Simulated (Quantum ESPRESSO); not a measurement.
# 1T-HfSSe, 1 layer: a series in the field along the normal, part 2 of 4

Aim: how the results for 1T-HfSSe, 1 layer change with the field along the normal.

Quantum ESPRESSO 7.5; plane-wave DFT, PBE, GBRV ultrasoft pseudopotentials.

So far. Step 2 (Variable-cell relaxation of the reference):  The last row is no step: it is a fresh SCF in the final cell with a new plane-wave basis, -1 meV from the row before.

**3. SCF with pw.x, 0 V/Å**

The self-consistent run of this member.

Level of this step: plane-wave DFT, PBE, GBRV ultrasoft pseudopotentials (Quantum ESPRESSO 7.5).

Contents of m0.scf.in:

```
&control
  prefix = 'm0.scf'
  outdir = './out'
  pseudo_dir = './pseudo'
  calculation = 'scf'
  tprnfor = .true.
  tefield = .true.
  dipfield = .true.
/
&system
  ibrav = 0
  nat = 3
  ntyp = 3
  ecutwfc = 40
  ecutrho = 200
  occupations = 'smearing'
  smearing = 'fd'
  degauss = 0.002
  edir = 3
  emaxpos = 0.97
  eopreg = 0.04
  eamp = 0.0
  nbnd = 18
/
&electrons
  conv_thr = 1e-09
  mixing_beta = 0.4
  electron_maxstep = 120
  mixing_mode = 'plain'
/
ATOMIC_SPECIES
  Se  78.9710  se_pbe_v1.uspp.F.UPF
  Hf  178.4900  hf_pbe_v1.uspp.F.UPF
  S   32.0600  s_pbe_v1.4.uspp.F.UPF
CELL_PARAMETERS angstrom
  3.67791337200000 0.00000000000000 0.00000000000000
  -1.83895668600000 3.18516641300000 0.00000000000000
  0.00000000000000 0.00000000000000 20.36212157500000
ATOMIC_POSITIONS crystal
  Se  0.666666666700 0.333333333300 0.425662042700
  Hf  0.000000000000 0.000000000000 0.505825737200
  S   0.333333333300 0.666666666700 0.574471910900
K_POINTS automatic
  12 12 1 0 0 0
```

On the command line:

```sh
$ OMP_NUM_THREADS=1 mpirun -n 4 pw.x -nk 4 -in m0.scf.in > m0.scf.out
```

The program printed:

```text
[banner, memory and clock lines left out]
Program PWSCF v.7.5 starts
[citation notice left out]

[...]
bravais-lattice index     =            0
     lattice parameter (alat)  =       6.9502  a.u.
     unit-cell volume          =    1609.7308 (a.u.)^3
     number of atoms/cell      =            3
     number of atomic types    =            3
     number of electrons       =        24.00
     number of Kohn-Sham states=           18
     kinetic-energy cutoff     =      40.0000  Ry
     charge density cutoff     =     200.0000  Ry
     scf convergence threshold =      1.0E-09
     mixing beta               =       0.4000
     number of iterations used =            8  plain     mixing
     Exchange-correlation=  SLA  PW   PBX  PBC
                           (   1   4   3   4   0   0   0)

[...]
PseudoPot. # 1 for Se read from file:
     ./pseudo/se_pbe_v1.uspp.F.UPF
     Pseudo is Ultrasoft + core correction, Zval =  6.0
     Generated by new atomic code, or converted to UPF format
     Using radial grid of  877 points,  6 beta functions with:
                l(1) =   0
                l(2) =   0
                l(3) =   1
                l(4) =   1
                l(5) =   2
                l(6) =   2
     Q(r) pseudized with  8 coefficients,  rinner =    1.300   1.300   1.300
                                                       1.300   1.300

     PseudoPot. # 2 for Hf read from file:
     ./pseudo/hf_pbe_v1.uspp.F.UPF
     Pseudo is Ultrasoft + core correction, Zval = 12.0
     Generated by new atomic code, or converted to UPF format
     Using radial grid of  921 points,  8 beta functions with:
                l(1) =   0
                l(2) =   0
                l(3) =   0
                l(4) =   1
                l(5) =   1
                l(6) =   2
                l(7) =   2
                l(8) =   3
     Q(r) pseudized with  6 coefficients,  rinner =    1.200   1.200   1.200
                                                       1.200   1.200   1.200
                                                       1.200

     PseudoPot. # 3 for S  read from file:
     ./pseudo/s_pbe_v1.4.uspp.F.UPF
     Pseudo is Ultrasoft + core correction, Zval =  6.0
     Generated by new atomic code, or converted to UPF format
     Using radial grid of  907 points,  6 beta functions with:
                l(1) =   0
                l(2) =   0
                l(3) =   1
                l(4) =   1
                l(5) =   2
                l(6) =   2
     Q(r) pseudized with  8 coefficients,  rinner =    1.300   1.300   1.300
                                                       1.300   1.300

     atomic species   valence    mass     pseudopotential
     Se                6.00    78.97100     Se( 1.00)
     Hf               12.00   178.49000     Hf( 1.00)
     S                 6.00    32.06000     S ( 1.00)

     No symmetry found

[...]
number of k points=    74  Fermi-Dirac smearing, width (Ry)=  0.0020
[...]
Dense  grid:    76985 G-vectors     FFT dimensions: (  32,  32, 180)

     Smooth grid:    54671 G-vectors     FFT dimensions: (  27,  27, 160)

     Check: negative core charge=   -0.000013

     Initial potential from superposition of free atoms

     starting charge      21.9999, renormalised to      24.0000

     negative rho (up, down):  1.126E-01 0.000E+00

     Adding external electric field

     Computed dipole along edir(3) :
        Dipole                0.2416 Ry au,          0.6141 Debye
        Dipole field          0.0019 Ry au,

        Potential amp.       -0.1394 Ry
        Total length         36.9397 bohr

     Starting wfcs are   21 randomized atomic wfcs

     per-process dynamical memory:    93.3 Mb

     Self-consistent Calculation

     iteration #  1     ecut=    40.00 Ry     beta= 0.40
     Davidson diagonalization with overlap
     ethr =  1.00E-02,  avg # of iterations =  4.2

     negative rho (up, down):  1.089E-01 0.000E+00

     Adding external electric field

     Computed dipole along edir(3) :
        Dipole               -0.1510 Ry au,         -0.3837 Debye
        Dipole field         -0.0012 Ry au,

        Potential amp.        0.0871 Ry
        Total length         36.9397 bohr

     total energy              =    -226.91124274 Ry
     estimated scf accuracy    <       1.08520967 Ry

     iteration #  2     ecut=    40.00 Ry     beta= 0.40
[...]
negative rho (up, down):  1.084E-01 0.000E+00

[...]
Dipole                0.4204 Ry au,          1.0686 Debye
[...]
total energy              =    -226.92694516 Ry
     estimated scf accuracy    <       0.26324210 Ry

     iteration #  3     ecut=    40.00 Ry     beta= 0.40
[...]
negative rho (up, down):  1.083E-01 0.000E+00

[...]
Dipole               -0.1296 Ry au,         -0.3295 Debye
[...]
total energy              =    -226.91373950 Ry
     estimated scf accuracy    <       0.49640596 Ry

     iteration #  4     ecut=    40.00 Ry     beta= 0.40
[...]
negative rho (up, down):  1.087E-01 0.000E+00

[...]
Dipole               -0.0133 Ry au,         -0.0337 Debye
[...]
total energy              =    -226.98145135 Ry
     estimated scf accuracy    <       0.06155498 Ry

     iteration #  5     ecut=    40.00 Ry     beta= 0.40
[...]
negative rho (up, down):  1.095E-01 0.000E+00

[...]
Dipole                0.0098 Ry au,          0.0249 Debye
[...]
total energy              =    -226.98784278 Ry
     estimated scf accuracy    <       0.00323684 Ry

     iteration #  6     ecut=    40.00 Ry     beta= 0.40
[...]
negative rho (up, down):  1.099E-01 0.000E+00

[...]
Dipole               -0.0036 Ry au,         -0.0091 Debye
[...]
total energy              =    -226.98821800 Ry
     estimated scf accuracy    <       0.00055352 Ry

[...]
iteration # 10     ecut=    40.00 Ry     beta= 0.40
[...]
negative rho (up, down):  1.101E-01 0.000E+00

[...]
Dipole                0.0018 Ry au,          0.0047 Debye
[...]
total energy              =    -226.98831025 Ry
     estimated scf accuracy    <       0.00000017 Ry

     iteration # 11     ecut=    40.00 Ry     beta= 0.40
[...]
negative rho (up, down):  1.101E-01 0.000E+00

[...]
Dipole                0.0018 Ry au,          0.0047 Debye
[...]
total energy              =    -226.98831042 Ry
     estimated scf accuracy    <          9.6E-09 Ry

     iteration # 12     ecut=    40.00 Ry     beta= 0.40
[...]
negative rho (up, down):  1.101E-01 0.000E+00

[...]
Dipole                0.0018 Ry au,          0.0047 Debye
[...]
total energy              =    -226.98831042 Ry
     estimated scf accuracy    <          1.3E-09 Ry

     iteration # 13     ecut=    40.00 Ry     beta= 0.40
[...]
negative rho (up, down):  1.101E-01 0.000E+00

[...]
Dipole                0.0018 Ry au,          0.0047 Debye
[...]
End of self-consistent calculation

          k = 0.0000 0.0000 0.0000 (  6767 PWs)   bands (ev):

   -64.1818 -32.8287 -32.7429 -32.7429 -15.0579 -13.8308  -6.2594  -4.6380
    -4.6380  -3.0640  -1.7840  -1.7840  -0.1516  -0.1516   0.4294   2.5629
     3.0749   3.1524

          k = 0.0000 0.0962 0.0000 (  6802 PWs)   bands (ev):

   -64.1815 -32.8265 -32.7543 -32.7455 -14.9828 -13.8279  -6.1722  -4.8375
    -4.6051  -2.9059  -2.3530  -2.0091  -0.1285   0.1175   0.6230   2.7428
     2.8943   3.2416

[...]
the Fermi energy is    -1.4086 ev

!    total energy              =    -226.98831042 Ry
     estimated scf accuracy    <          1.6E-10 Ry
     smearing contrib. (-TS)   =      -0.00000000 Ry
     internal energy E=F+TS    =    -226.98831042 Ry

     The total energy is F=E-TS. E is the sum of the following terms:
     one-electron contribution =    -726.96843628 Ry
     hartree contribution      =     363.14101427 Ry
     xc contribution           =    -113.91382028 Ry
     ewald contribution        =     250.75293183 Ry
     electric field correction =       0.00000003 Ry

     convergence has been achieved in  13 iterations

     negative rho (up, down):  1.101E-01 0.000E+00

     Forces acting on atoms (cartesian axes, Ry/au):

     atom    1 type  1   force =     0.00000004    0.00000006   -0.00313353
     atom    2 type  2   force =    -0.00000003   -0.00000006    0.00011666
     atom    3 type  3   force =    -0.00000001    0.00000001    0.00301687

     Total force =     0.004351     Total SCF correction =     0.000036

[...]
```

Run time: 52 s. Hardware: 4 MPI ranks of AMD EPYC 7R13 (Zen 3), shared host; peak memory 0.97 GiB.

Read from the output:

| Item | Value |
| --- | --- |
| free energy | -3088.3333 eV |
| Fermi energy | -1.409 eV |
| dipole along the normal | 9.79e-4 e·Å |
| valence top, on the run's zero | -1.784 eV |
| conduction bottom, on the run's zero | -1.013 eV |
| gap by band count | 0.7713 eV |

**4. Electrostatic potential, 0 V/Å**

plot_num = 11 writes the bare and Hartree potential, from which vacuum levels or, in a crystal, the mean potential are read.

Contents of m0.pot.in:

```
&inputpp
  prefix = 'm0.scf'
  outdir = './out'
  filplot = 'm0.pot.dat'
  plot_num = 11
/
```

On the command line:

```sh
$ OMP_NUM_THREADS=1 mpirun -n 4 pp.x -in m0.pot.in > m0.pot.out
```

The program printed:

```text
[banner, memory and clock lines left out]
Program POST-PROC v.7.5 starts

          URL

     ./out/m0.scf.save/

     IMPORTANT: XC functional enforced from input :
     Exchange-correlation= PBE
                           (   1   4   3   4   0   0   0)
     Any further DFT definition will be discarded
     Please, verify this is what you really want

     Check: negative core charge=   -0.000013

     negative rho (up, down):  1.101E-01 0.000E+00

     Adding external electric field

     Computed dipole along edir(3) :
        Dipole                0.0018 Ry au,          0.0047 Debye
        Dipole field          0.0000 Ry au,

        Potential amp.       -0.0011 Ry
        Total length         36.9397 bohr

     Calling punch_plot, plot_num =  11

     Adding external electric field

     Computed dipole along edir(3) :
        Dipole                0.0018 Ry au,          0.0047 Debye
        Dipole field          0.0000 Ry au,

        Potential amp.       -0.0011 Ry
        Total length         36.9397 bohr

     Writing data to file  m0.pot.dat
     Message from routine chdens:
     namelist plot not found or invalid, exiting
```

It took 1.9 s on 4 MPI ranks; peak memory 0.16 GiB; 6.8 s of CPU time.

This step gave:

- slope of the potential above: 2.08e-5 eV/Å
- upper vacuum line continued to the top atoms, over the valence top: 5.746 eV
- slope of the potential below: -2.32e-5 eV/Å
- lower vacuum line continued to the bottom atoms, over the valence top: 5.761 eV
- vacuum level at the upper face over the valence top of the mesh: 5.746 eV
- vacuum level at the lower face over the valence top of the mesh: 5.761 eV

Electrostatic potential energy of an electron, with the sawtooth; zero at the highest filled level of the SCF mesh. Potential energy, planar mean against z:

```tsv
z (Å)	potential energy, planar mean (eV)
0.0	5.76
0.5	5.76
1.0	5.76
1.5	5.76
2.0	5.76
2.5	5.76
3.0	5.76
3.5	5.76
4.0	5.76
4.5	5.76
5.0	5.76
5.5	5.76
6.0	5.75
6.5	5.70
7.0	5.47
7.5	4.44
8.0	-0.185
8.5	-10.4
9.0	-9.24
9.5	-4.45
10.0	-5.35
10.5	-5.43
11.0	-6.05
11.5	-9.44
12.0	-5.98
12.5	2.57
13.0	5.09
13.5	5.61
14.0	5.72
14.5	5.74
15.0	5.74
15.5	5.75
16.0	5.75
16.5	5.75
17.0	5.75
17.5	5.75
18.0	5.75
18.5	5.75
19.0	5.75
19.5	5.75
20.0	5.75
```

(Continued in part 3 of 4.)

[Logs are printed without paths, hosts, clocks, repeated set-up lines and the standing remarks that a program may print on its own settings, such as how far it seeks lower states.]

[Hosts, paths, dates, database ids (printed as entryN), source tags and the programs' standing remarks are cut or masked in the printed files.]

[Maps of the electrostatic potential energy from the unnamed code leave out the sawtooth potential of an applied field or a dipole correction, so their vacuum need not be flat; planar profiles and work functions include it.]
